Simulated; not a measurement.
# RbCl (001) on TaC(001): work function and capacitance, part 4 of 5

Wanted: Δφ, ε and EOT of RbCl (001) on TaC(001).

Plane-wave DFT, PBEsol-D3(BJ), built-in PAW.

So far, work function, upper face (eV): step 2 (the bare metal) 3.83; step 3 (18 atoms, units 1) 1.58; step 6 (20 atoms, units 2) 2.12.

### 9. Film on the metal, relaxed, 22 atoms, units 3

System of this step: 3 units of RbCl (001) on TaC(001). The cell holds 22 atoms: 8 Ta, 8 C, 3 Rb and 3 Cl. Its edges and angles: a = 4.653 Å, b = 4.653 Å, c = 33.903 Å, α = 90.0°, β = 90.0°, γ = 90.0°. Regions: metal, 16 atoms (8 Ta and 8 C); film, 6 atoms (3 Rb and 3 Cl). Vacuum lies along c.

The next thickness, treated alike, to see whether the work function has settled and what the added layers screen.

The input, input.yaml:

```yaml
crystal:
  lattice:
    - [4.65276262, 0.0, 0.0]
    - [0.0, 4.65276262, 0.0]
    - [0.0, 0.0, 33.903333961]
  atoms:
    - { symbol: Ta, position: [0.0, 0.5, 0.2654606184] }
    - { symbol: Ta, position: [0.5, 0.0, 0.2654606184] }
    - { symbol: C, position: [0.0, 0.0, 0.2654606184] }
    - { symbol: C, position: [0.5, 0.5, 0.2654606184] }
    - { symbol: Ta, position: [0.0, 0.0, 0.3290466359] }
    - { symbol: Ta, position: [0.5, 0.5, 0.3290466359] }
    - { symbol: C, position: [0.0, 0.5, 0.3290466359] }
    - { symbol: C, position: [0.5, 0.0, 0.3290466359] }
    - { symbol: Ta, position: [0.0, 0.5, 0.3926326535] }
    - { symbol: Ta, position: [0.5, 0.0, 0.3926326535] }
    - { symbol: C, position: [0.0, 0.0, 0.3926326535] }
    - { symbol: C, position: [0.5, 0.5, 0.3926326535] }
    - { symbol: Ta, position: [0.0, 0.0, 0.456218671] }
    - { symbol: Ta, position: [0.5, 0.5, 0.456218671] }
    - { symbol: C, position: [0.0, 0.5, 0.456218671] }
    - { symbol: C, position: [0.5, 0.0, 0.456218671] }
    - { symbol: Rb, position: [0.5, 0.5, 0.5404581739] }
    - { symbol: Cl, position: [0.0, 0.0, 0.5404581739] }
    - { symbol: Rb, position: [0.0, 0.0, 0.6374987777] }
    - { symbol: Cl, position: [0.5, 0.5, 0.6374987777] }
    - { symbol: Rb, position: [0.5, 0.5, 0.7345393816] }
    - { symbol: Cl, position: [0.0, 0.0, 0.7345393816] }
kpoints:
  mp_grid: { grid: [8, 8, 1] }
hamiltonian:
  xc: pbesol
  dispersion: d3bj
scf:
  occupations: { method: fermi_dirac, width: 0.1 }
  convergence: { dr2_threshold: 1.0e-09 }
efield:
  axis: 3
  dipole_correction: true
  ramp_position: 0.97
  ramp_width: 0.06
relax:
  f_tol: 0.01
  max_steps: 90
  constraints: [{ sites: [0, 1, 2, 3, 4, 5, 6, 7] }]
output:
  write_potential: true
  write_density: true
  volumetric_format: npy
```

The run is started by

```
$ dft run input.yaml --threads 4 --pin off --max-ram 12288MiB --backend cpu --events-out ev --progress --plain --runs-dir out
```

Numbers of over 12 decimals in the logs are rounded to 6 here.

The log of the run:

```text
[...]
Crystal: 22 atoms, lattice volume = 733.946 Å³
Basis set: ecut = 420 eV, 14313 PW (Γ), exchange–correlation on 64×64×480 points (8 copies of the dense FFT grid, shifted against one another)
Bands: 114, of which v1, the nominal top of the filled ones, is band 92 counted from 1 (91 counted from 0)
Symmetry: 8 space group operations
[...]
- { symbol: Ta, position: [0.5, 0.5, 0.451913] }
    - { symbol: C, position: [0, 0.5, 0.458075] }
    - { symbol: C, position: [0.5, 0.0, 0.458075] }
    - { symbol: Rb, position: [0.5, 0.5, 0.544748] }
    - { symbol: Cl, position: [0, 0.0, 0.539122] }
    - { symbol: Rb, position: [0, 0.0, 0.634260] }
    - { symbol: Cl, position: [0.5, 0.5, 0.636932] }
    - { symbol: Rb, position: [0.5, 0.5, 0.729911] }
    - { symbol: Cl, position: [0, 0.0, 0.729202] }
[key lines of the parts left out:]
SCF converged after 7 iterations
Free energy (F): -93279.920073 eV
Fermi energy:    5.006403 eV
Dipole field:    D = 0.047179 V/Å  (p = 0.191362 e·Å, saw-weighted, corrected)
Work function:   Φ+ = 1.8800 eV   Φ− = 3.4795 eV
```

The job ended after 4.5 min (4 threads of Arm Neoverse V1, shared host; peak memory 2.3 GiB; 18 min of CPU time).

Step by step:

```csv
step,energy less that of the first step (eV),largest force component (eV/Å)
1,0.0000,4.4673
2,-0.4846,1.4712
3,-0.5916,0.3558
4,-0.6046,0.0939
5,-0.6054,0.0287
6,-0.6056,0.0061
```

Forces are held to the 8 operations that the run works with; a distortion that breaks them can't arise in this run.

The atoms that moved most (Å):

```csv
atom,dx,dy,dz,length
Cl22,0.000,0.000,-0.181,0.181
Rb21,0.000,0.000,-0.157,0.157
Ta14,0.000,0.000,-0.146,0.146
Rb17,0.000,0.000,0.145,0.145
Rb19,0.000,0.000,-0.110,0.110
C15,0.000,0.000,0.063,0.063
C16,0.000,0.000,0.063,0.063
C11,0.000,0.000,0.049,0.049
```

Final coordinates:

```cif
data_structure
_symmetry_space_group_name_H-M 'P 1'
_symmetry_Int_Tables_number 1
_cell_length_a 4.6528
_cell_length_b 4.6528
_cell_length_c 33.9033
_cell_angle_alpha 90.000
_cell_angle_beta 90.000
_cell_angle_gamma 90.000
_cell_volume 733.95
loop_
_atom_site_label
_atom_site_type_symbol
_atom_site_fract_x
_atom_site_fract_y
_atom_site_fract_z
_atom_site_occupancy
Ta1 Ta 0.00000 0.50000 0.26546 1
Ta2 Ta 0.50000 0.00000 0.26546 1
C3 C 0.00000 0.00000 0.26546 1
C4 C 0.50000 0.50000 0.26546 1
Ta5 Ta 0.00000 0.00000 0.32905 1
Ta6 Ta 0.50000 0.50000 0.32905 1
C7 C 0.00000 0.50000 0.32905 1
C8 C 0.50000 0.00000 0.32905 1
Ta9 Ta 0.00000 0.50000 0.39190 1
Ta10 Ta 0.50000 0.00000 0.39190 1
C11 C 0.00000 0.00000 0.39407 1
C12 C 0.50000 0.50000 0.39311 1
Ta13 Ta 0.00000 0.00000 0.45511 1
Ta14 Ta 0.50000 0.50000 0.45191 1
C15 C 0.00000 0.50000 0.45807 1
C16 C 0.50000 0.00000 0.45807 1
Rb17 Rb 0.50000 0.50000 0.54475 1
Cl18 Cl 0.00000 0.00000 0.53912 1
Rb19 Rb 0.00000 0.00000 0.63426 1
Cl20 Cl 0.50000 0.50000 0.63693 1
Rb21 Rb 0.50000 0.50000 0.72991 1
Cl22 Cl 0.00000 0.00000 0.72920 1
```

The relaxation took 6 steps and lowered the energy by 0.61 eV; the largest force on the free atoms ends at 0.0061 eV/Å.

The work function is now 1.88 eV, -1.95 eV from the bare metal.

### 10. Single point, 22 atoms, units 3, field 0.1 V/Å

The input, input.yaml:

```yaml
crystal:
  lattice:
    - [4.65276262, 0.0, 0.0]
    - [0.0, 4.65276262, 0.0]
    - [0.0, 0.0, 33.903333961]
  atoms:
    - { symbol: Ta, position: [0.0, 0.5, 0.2654606184] }
    - { symbol: Ta, position: [0.5, 0.0, 0.2654606184] }
    - { symbol: C, position: [0.0, 0.0, 0.2654606184] }
    - { symbol: C, position: [0.5, 0.5, 0.2654606184] }
    - { symbol: Ta, position: [0.0, 0.0, 0.3290466359] }
    - { symbol: Ta, position: [0.5, 0.5, 0.3290466359] }
    - { symbol: C, position: [0.0, 0.5, 0.3290466359] }
    - { symbol: C, position: [0.5, 0.0, 0.3290466359] }
    - { symbol: Ta, position: [0.0, 0.5, 0.3918958668] }
    - { symbol: Ta, position: [0.5, 0.0, 0.3918958668] }
    - { symbol: C, position: [0.0, 0.0, 0.3940709824] }
    - { symbol: C, position: [0.5, 0.5, 0.3931067201] }
    - { symbol: Ta, position: [0.0, 0.0, 0.4551062322] }
    - { symbol: Ta, position: [0.5, 0.5, 0.4519130582] }
    - { symbol: C, position: [0.0, 0.5, 0.4580745764] }
    - { symbol: C, position: [0.5, 0.0, 0.4580745764] }
    - { symbol: Rb, position: [0.5, 0.5, 0.5447480413] }
    - { symbol: Cl, position: [0.0, 0.0, 0.5391221183] }
    - { symbol: Rb, position: [0.0, 0.0, 0.6342602486] }
    - { symbol: Cl, position: [0.5, 0.5, 0.636931521] }
    - { symbol: Rb, position: [0.5, 0.5, 0.7299108695] }
    - { symbol: Cl, position: [0.0, 0.0, 0.7292017749] }
kpoints:
  mp_grid: { grid: [8, 8, 1] }
hamiltonian:
  xc: pbesol
  dispersion: d3bj
scf:
  occupations: { method: fermi_dirac, width: 0.1 }
  convergence: { dr2_threshold: 1.0e-10 }
efield:
  axis: 3
  dipole_correction: true
  ramp_position: 0.97
  ramp_width: 0.06
  amplitude: 0.1
output:
  write_potential: true
  write_density: true
  volumetric_format: npy
```

The log of the run:

```text
[...]
Crystal: 22 atoms, lattice volume = 733.946 Å³
Basis set: ecut = 420 eV, 14313 PW (Γ)
Bands: 114, of which v1, the nominal top of the filled ones, is band 92 counted from 1 (91 counted from 0)
Symmetry: 8 space group operations
[...]
k-points: 15 of 64
[...]
k-point 0: bands = [... 88 lower, 2.9796, 3.2617, 3.3510, 3.8503, 4.1792, 4.1792, 5.0036, 5.0036, ... 18 higher]
  k-point 1: bands = [... 88 lower, 3.1108, 3.2029, 3.4747, 3.6085, 3.6402, 4.6655, 4.7470, 5.0721, ... 18 higher]
  k-point 2: bands = [... 88 lower, 2.8763, 3.4868, 3.8870, 4.0592, 4.2117, 4.9650, 5.1709, 5.2991, ... 18 higher]
  k-point 14: bands = [... 88 lower, 5.3047, 5.6098, 5.6098, 6.0352, 6.0587, 6.0683, 6.0683, 6.3348, ... 18 higher]
[key lines of the parts left out:]
SCF converged after 16 iterations
Free energy (F): -93279.948392 eV
Fermi energy:    4.863858 eV
Dipole field:    D = 0.092957 V/Å  (p = 0.377036 e·Å, saw-weighted, corrected)
```

The job ended after 1.9 min (4 threads; peak memory 2.6 GiB; 7.4 min of CPU time).

The dipole is 0.377 e·Å.

### 11. Single point, 22 atoms, units 3, field -0.1 V/Å

Changes to input.yaml since step 10:

```diff
@@ -41,3 +41,3 @@
   ramp_width: 0.06
-  amplitude: 0.1
+  amplitude: -0.1
 output:
```

The log of the run:

```text
[...]
Crystal: 22 atoms, lattice volume = 733.946 Å³
Basis set: ecut = 420 eV, 14313 PW (Γ)
Bands: 114, of which v1, the nominal top of the filled ones, is band 92 counted from 1 (91 counted from 0)
Symmetry: 8 space group operations
[...]
k-points: 15 of 64
[...]
k-point 0: bands = [... 88 lower, 3.2516, 3.5371, 3.6145, 4.1216, 4.4488, 4.4488, 5.2757, 5.2757, ... 18 higher]
  k-point 1: bands = [... 88 lower, 3.3805, 3.4734, 3.7458, 3.8799, 3.9095, 4.9359, 5.0162, 5.3450, ... 18 higher]
  k-point 2: bands = [... 88 lower, 3.1485, 3.7577, 4.1584, 4.3311, 4.4823, 5.2449, 5.4418, 5.5747, ... 18 higher]
  k-point 14: bands = [... 88 lower, 5.5564, 5.9094, 5.9094, 6.3057, 6.3294, 6.3383, 6.3383, 6.5891, ... 18 higher]
[key lines of the parts left out:]
SCF converged after 24 iterations
Free energy (F): -93279.910191 eV
Fermi energy:    5.136333 eV
Dipole field:    D = 0.000570 V/Å  (p = 0.002313 e·Å, saw-weighted, corrected)
```

It took 2.4 min on 4 threads; peak memory 2.6 GiB; 9.5 min of CPU time.

The dipole is 0.00231 e·Å.

### 12. Film on the metal, relaxed, 26 atoms, units 5

System of this step: 5 units of RbCl (001) on TaC(001). The cell holds 26 atoms: 8 Ta, 8 C, 5 Rb and 5 Cl. Cell: a = 4.653 Å, b = 4.653 Å, c = 40.483 Å, α = 90.0°, β = 90.0°, γ = 90.0°. Regions: metal, 16 atoms (8 Ta and 8 C); film, 10 atoms (5 Rb and 5 Cl). Vacuum lies along c.

The next thickness, treated alike, to see whether the work function has settled and what the added layers screen.

The input, input.yaml:

```yaml
crystal:
  lattice:
    - [4.65276262, 0.0, 0.0]
    - [0.0, 4.65276262, 0.0]
    - [0.0, 0.0, 40.483333961]
  atoms:
    - { symbol: Ta, position: [0.0, 0.5, 0.2223137059] }
    - { symbol: Ta, position: [0.5, 0.0, 0.2223137059] }
    - { symbol: C, position: [0.0, 0.0, 0.2223137059] }
    - { symbol: C, position: [0.5, 0.5, 0.2223137059] }
    - { symbol: Ta, position: [0.0, 0.0, 0.2755647052] }
    - { symbol: Ta, position: [0.5, 0.5, 0.2755647052] }
    - { symbol: C, position: [0.0, 0.5, 0.2755647052] }
    - { symbol: C, position: [0.5, 0.0, 0.2755647052] }
    - { symbol: Ta, position: [0.0, 0.5, 0.3288157044] }
    - { symbol: Ta, position: [0.5, 0.0, 0.3288157044] }
    - { symbol: C, position: [0.0, 0.0, 0.3288157044] }
    - { symbol: C, position: [0.5, 0.5, 0.3288157044] }
    - { symbol: Ta, position: [0.0, 0.0, 0.3820667037] }
    - { symbol: Ta, position: [0.5, 0.5, 0.3820667037] }
    - { symbol: C, position: [0.0, 0.5, 0.3820667037] }
    - { symbol: C, position: [0.5, 0.0, 0.3820667037] }
    - { symbol: Rb, position: [0.5, 0.5, 0.452614253] }
    - { symbol: Cl, position: [0.0, 0.0, 0.452614253] }
    - { symbol: Rb, position: [0.0, 0.0, 0.5338822633] }
    - { symbol: Cl, position: [0.5, 0.5, 0.5338822633] }
    - { symbol: Rb, position: [0.5, 0.5, 0.6151502736] }
    - { symbol: Cl, position: [0.0, 0.0, 0.6151502736] }
    - { symbol: Rb, position: [0.0, 0.0, 0.6964182838] }
    - { symbol: Cl, position: [0.5, 0.5, 0.6964182838] }
    - { symbol: Rb, position: [0.5, 0.5, 0.7776862941] }
    - { symbol: Cl, position: [0.0, 0.0, 0.7776862941] }
kpoints:
  mp_grid: { grid: [8, 8, 1] }
hamiltonian:
  xc: pbesol
  dispersion: d3bj
scf:
  occupations: { method: fermi_dirac, width: 0.1 }
  convergence: { dr2_threshold: 1.0e-09 }
efield:
  axis: 3
  dipole_correction: true
  ramp_position: 0.97
  ramp_width: 0.06
relax:
  f_tol: 0.01
  max_steps: 90
  constraints: [{ sites: [0, 1, 2, 3, 4, 5, 6, 7] }]
output:
  write_potential: true
  write_density: true
  volumetric_format: npy
```

The log of the run:

```text
[...]
Crystal: 26 atoms, lattice volume = 876.391 Å³
Basis set: ecut = 420 eV, 17103 PW (Γ), exchange–correlation on 64×64×576 points (8 copies of the dense FFT grid, shifted against one another)
Bands: 134, of which v1, the nominal top of the filled ones, is band 108 counted from 1 (107 counted from 0)
Symmetry: 8 space group operations
[...]
- { symbol: Cl, position: [0, 0.0, 0.451665] }
    - { symbol: Rb, position: [0, 0.0, 0.531212] }
    - { symbol: Cl, position: [0.5, 0.5, 0.533224] }
    - { symbol: Rb, position: [0.5, 0.5, 0.611525] }
    - { symbol: Cl, position: [0, 0.0, 0.610717] }
    - { symbol: Rb, position: [0, 0.0, 0.690112] }
    - { symbol: Cl, position: [0.5, 0.5, 0.690573] }
    - { symbol: Rb, position: [0.5, 0.5, 0.769063] }
    - { symbol: Cl, position: [0, 0.0, 0.769350] }
[key lines of the parts left out:]
SCF converged after 8 iterations
Free energy (F): -101844.056239 eV
Fermi energy:    5.018812 eV
Dipole field:    D = 0.037890 V/Å  (p = 0.183509 e·Å, saw-weighted, corrected)
Work function:   Φ+ = 1.9453 eV   Φ− = 3.4792 eV
```

Elapsed: 7.9 min, on 4 threads; peak memory 3 GiB.

The steps of the relaxation:

```csv
step,energy less that of the first step (eV),largest force component (eV/Å)
1,0.0000,4.4659
2,-0.4849,1.4599
3,-0.5991,0.3572
4,-0.6189,0.1032
5,-0.6205,0.0216
6,-0.6207,0.0096
```

The run keeps the 8 symmetry operations that it works with, so distortions that break them were not tested.

The atoms that moved most (Å):

```csv
atom,dx,dy,dz,length
Rb25,0.000,0.000,-0.349,0.349
Cl26,0.000,0.000,-0.337,0.337
Rb23,0.000,0.000,-0.255,0.255
Cl24,0.000,0.000,-0.237,0.237
Cl22,0.000,0.000,-0.179,0.179
Rb17,0.000,0.000,0.149,0.149
Rb21,0.000,0.000,-0.147,0.147
Ta14,0.000,0.000,-0.145,0.145
```

Final coordinates:

```cif
data_structure
_symmetry_space_group_name_H-M 'P 1'
_symmetry_Int_Tables_number 1
_cell_length_a 4.6528
_cell_length_b 4.6528
_cell_length_c 40.4833
_cell_angle_alpha 90.000
_cell_angle_beta 90.000
_cell_angle_gamma 90.000
_cell_volume 876.39
loop_
_atom_site_label
_atom_site_type_symbol
_atom_site_fract_x
_atom_site_fract_y
_atom_site_fract_z
_atom_site_occupancy
Ta1 Ta 0.00000 0.50000 0.22231 1
Ta2 Ta 0.50000 0.00000 0.22231 1
C3 C 0.00000 0.00000 0.22231 1
C4 C 0.50000 0.50000 0.22231 1
Ta5 Ta 0.00000 0.00000 0.27556 1
Ta6 Ta 0.50000 0.50000 0.27556 1
C7 C 0.00000 0.50000 0.27556 1
C8 C 0.50000 0.00000 0.27556 1
Ta9 Ta 0.00000 0.50000 0.32819 1
Ta10 Ta 0.50000 0.00000 0.32819 1
C11 C 0.00000 0.00000 0.33003 1
C12 C 0.50000 0.50000 0.32923 1
Ta13 Ta 0.00000 0.00000 0.38113 1
Ta14 Ta 0.50000 0.50000 0.37848 1
C15 C 0.00000 0.50000 0.38362 1
C16 C 0.50000 0.00000 0.38362 1
Rb17 Rb 0.50000 0.50000 0.45629 1
Cl18 Cl 0.00000 0.00000 0.45167 1
Rb19 Rb 0.00000 0.00000 0.53121 1
Cl20 Cl 0.50000 0.50000 0.53322 1
Rb21 Rb 0.50000 0.50000 0.61152 1
Cl22 Cl 0.00000 0.00000 0.61072 1
Rb23 Rb 0.00000 0.00000 0.69011 1
Cl24 Cl 0.50000 0.50000 0.69057 1
Rb25 Rb 0.50000 0.50000 0.76906 1
Cl26 Cl 0.00000 0.00000 0.76935 1
```

Running mean over 2.156 and then 3.29 Å of the planar mean; the ramp of the sawtooth is left out. Table of electron's electrostatic potential energy less the Fermi level by z:

```csv
z (Å),electron's electrostatic potential energy less the Fermi level (eV)
4,3.47
5,3.43
6,2.87
7,-0.122
8,-4.54
9,-8.84
10,-11.3
11,-11.7
12,-11.8
13,-11.9
14,-11.7
15,-10.4
16,-7.54
17,-5.62
18,-4.05
19,-3.70
20,-4.02
21,-3.92
22,-3.75
23,-3.79
24,-3.71
25,-3.67
26,-3.82
27,-3.80
28,-3.67
29,-3.79
30,-3.78
31,-3.57
32,-2.61
33,-0.298
34,1.59
35,1.93
36,1.94
```

The relaxation took 6 steps and lowered the energy by 0.62 eV; the largest force on the free atoms ends at 0.0096 eV/Å.

By hand: a sheet of dipoles makes a step −p/(ε₀A) in the electron's potential. With e/ε₀ = 180.95 V·Å, p = 0.1835 e·Å and A = 21.65 Å², that is −180.95 × (0.1835) / 21.65 = -1.534 eV, and the two vacuum levels of the run differ by -1.534 eV.

The work function is now 1.95 eV, -1.89 eV from the bare metal.

### 13. Single point, 26 atoms, units 5, field 0.1 V/Å

The input, input.yaml:

```yaml
crystal:
  lattice:
    - [4.65276262, 0.0, 0.0]
    - [0.0, 4.65276262, 0.0]
    - [0.0, 0.0, 40.483333961]
  atoms:
    - { symbol: Ta, position: [0.0, 0.5, 0.2223137059] }
    - { symbol: Ta, position: [0.5, 0.0, 0.2223137059] }
    - { symbol: C, position: [0.0, 0.0, 0.2223137059] }
    - { symbol: C, position: [0.5, 0.5, 0.2223137059] }
    - { symbol: Ta, position: [0.0, 0.0, 0.2755647052] }
    - { symbol: Ta, position: [0.5, 0.5, 0.2755647052] }
    - { symbol: C, position: [0.0, 0.5, 0.2755647052] }
    - { symbol: C, position: [0.5, 0.0, 0.2755647052] }
    - { symbol: Ta, position: [0.0, 0.5, 0.3281947151] }
    - { symbol: Ta, position: [0.5, 0.0, 0.3281947151] }
    - { symbol: C, position: [0.0, 0.0, 0.3300291117] }
    - { symbol: C, position: [0.5, 0.5, 0.329230626] }
    - { symbol: Ta, position: [0.0, 0.0, 0.3811283667] }
    - { symbol: Ta, position: [0.5, 0.5, 0.3784797172] }
    - { symbol: C, position: [0.0, 0.5, 0.3836248902] }
    - { symbol: C, position: [0.5, 0.0, 0.3836248902] }
    - { symbol: Rb, position: [0.5, 0.5, 0.4562851358] }
    - { symbol: Cl, position: [0.0, 0.0, 0.4516652332] }
    - { symbol: Rb, position: [0.0, 0.0, 0.5312118069] }
    - { symbol: Cl, position: [0.5, 0.5, 0.5332236635] }
    - { symbol: Rb, position: [0.5, 0.5, 0.6115245084] }
    - { symbol: Cl, position: [0.0, 0.0, 0.6107169714] }
    - { symbol: Rb, position: [0.0, 0.0, 0.6901117504] }
    - { symbol: Cl, position: [0.5, 0.5, 0.6905732551] }
    - { symbol: Rb, position: [0.5, 0.5, 0.7690632681] }
    - { symbol: Cl, position: [0.0, 0.0, 0.7693495701] }
kpoints:
  mp_grid: { grid: [8, 8, 1] }
hamiltonian:
  xc: pbesol
  dispersion: d3bj
scf:
  occupations: { method: fermi_dirac, width: 0.1 }
  convergence: { dr2_threshold: 1.0e-10 }
efield:
  axis: 3
  dipole_correction: true
  ramp_position: 0.97
  ramp_width: 0.06
  amplitude: 0.1
output:
  write_potential: true
  write_density: true
  volumetric_format: npy
```

The log of the run:

```text
[...]
Crystal: 26 atoms, lattice volume = 876.391 Å³
Basis set: ecut = 420 eV, 17103 PW (Γ)
Bands: 134, of which v1, the nominal top of the filled ones, is band 108 counted from 1 (107 counted from 0)
Symmetry: 8 space group operations
[...]
k-points: 15 of 64
[...]
k-point 0: bands = [... 104 lower, 2.8782, 3.1592, 3.2520, 3.7492, 4.0785, 4.0785, 4.9029, 4.9029, ... 22 higher]
  k-point 1: bands = [... 104 lower, 3.0102, 3.1016, 3.3735, 3.5078, 3.5396, 4.5645, 4.6461, 4.9715, ... 22 higher]
  k-point 2: bands = [... 104 lower, 2.7751, 3.3850, 3.7865, 3.9583, 4.1105, 4.8638, 5.0707, 5.1976, ... 22 higher]
  k-point 14: bands = [... 104 lower, 5.2059, 5.5087, 5.5087, 5.9340, 5.9574, 5.9676, 5.9676, 6.2255, ... 22 higher]
[key lines of the parts left out:]
SCF converged after 16 iterations
Free energy (F): -101844.086056 eV
Fermi energy:    4.762889 eV
Dipole field:    D = 0.085472 V/Å  (p = 0.413964 e·Å, saw-weighted, corrected)
```

Run time: 2.7 min. Hardware: 4 threads; peak memory 3.4 GiB.

The dipole is 0.414 e·Å.

### 14. Atoms held, 26 atoms, units 5, field -0.1 V/Å

Changes to input.yaml since step 13:

```diff
@@ -45,3 +45,3 @@
   ramp_width: 0.06
-  amplitude: 0.1
+  amplitude: -0.1
 output:
```

The log of the run:

```text
[...]
Crystal: 26 atoms, lattice volume = 876.391 Å³
Basis set: ecut = 420 eV, 17103 PW (Γ)
Bands: 134, of which v1, the nominal top of the filled ones, is band 108 counted from 1 (107 counted from 0)
Symmetry: 8 space group operations
[...]
k-points: 15 of 64
[...]
k-point 0: bands = [... 104 lower, 3.3287, 3.6134, 3.6947, 4.1990, 4.5269, 4.5269, 5.3536, 5.3536, ... 22 higher]
  k-point 1: bands = [... 104 lower, 3.4588, 3.5508, 3.8232, 3.9578, 3.9878, 5.0139, 5.0941, 5.4230, ... 22 higher]
  k-point 2: bands = [... 104 lower, 3.2260, 3.8345, 4.2363, 4.4088, 4.5599, 5.3226, 5.5203, 5.6537, ... 22 higher]
  k-point 14: bands = [... 104 lower, 5.6378, 5.9870, 5.9870, 6.3831, 6.4065, 6.4162, 6.4162, 6.6598, ... 22 higher]
[key lines of the parts left out:]
SCF converged after 33 iterations
Free energy (F): -101844.049779 eV
Fermi energy:    5.213871 eV
Dipole field:    D = -0.013525 V/Å  (p = -0.065506 e·Å, saw-weighted, corrected)
```

It took 4.9 min on 4 threads; peak memory 3.5 GiB.

The dipole is -0.0655 e·Å.

### 15. Work function against thickness

This step: plane-wave DFT, PBEsol-D3(BJ), built-in PAW; work function against the film's thickness.

The runs are now put side by side.

The work function, upper face by units of the film:

```csv
units of the film,"work function, upper face (eV)"
0.00,3.83
1.00,1.58
2.00,2.12
3.00,1.88
5.00,1.95
```

The dipole along the normal by units of the film:

```csv
units of the film,dipole along the normal (e·Å)
0.00,-0.0458
1.00,0.227
2.00,0.162
3.00,0.191
5.00,0.184
```

(Continued in part 5 of 5.)

[Logs are printed without paths, hosts, clocks, repeated set-up lines and the standing remarks that a program may print on its own settings, such as how far it seeks lower states.]

[Hosts, paths, dates, database ids (printed as entryN), source tags and the programs' standing remarks are cut or masked in the printed files.]

[Maps of the electrostatic potential energy from the program leave out the sawtooth potential of an applied field or a dipole correction, so their vacuum need not be flat; planar profiles and work functions include it.]
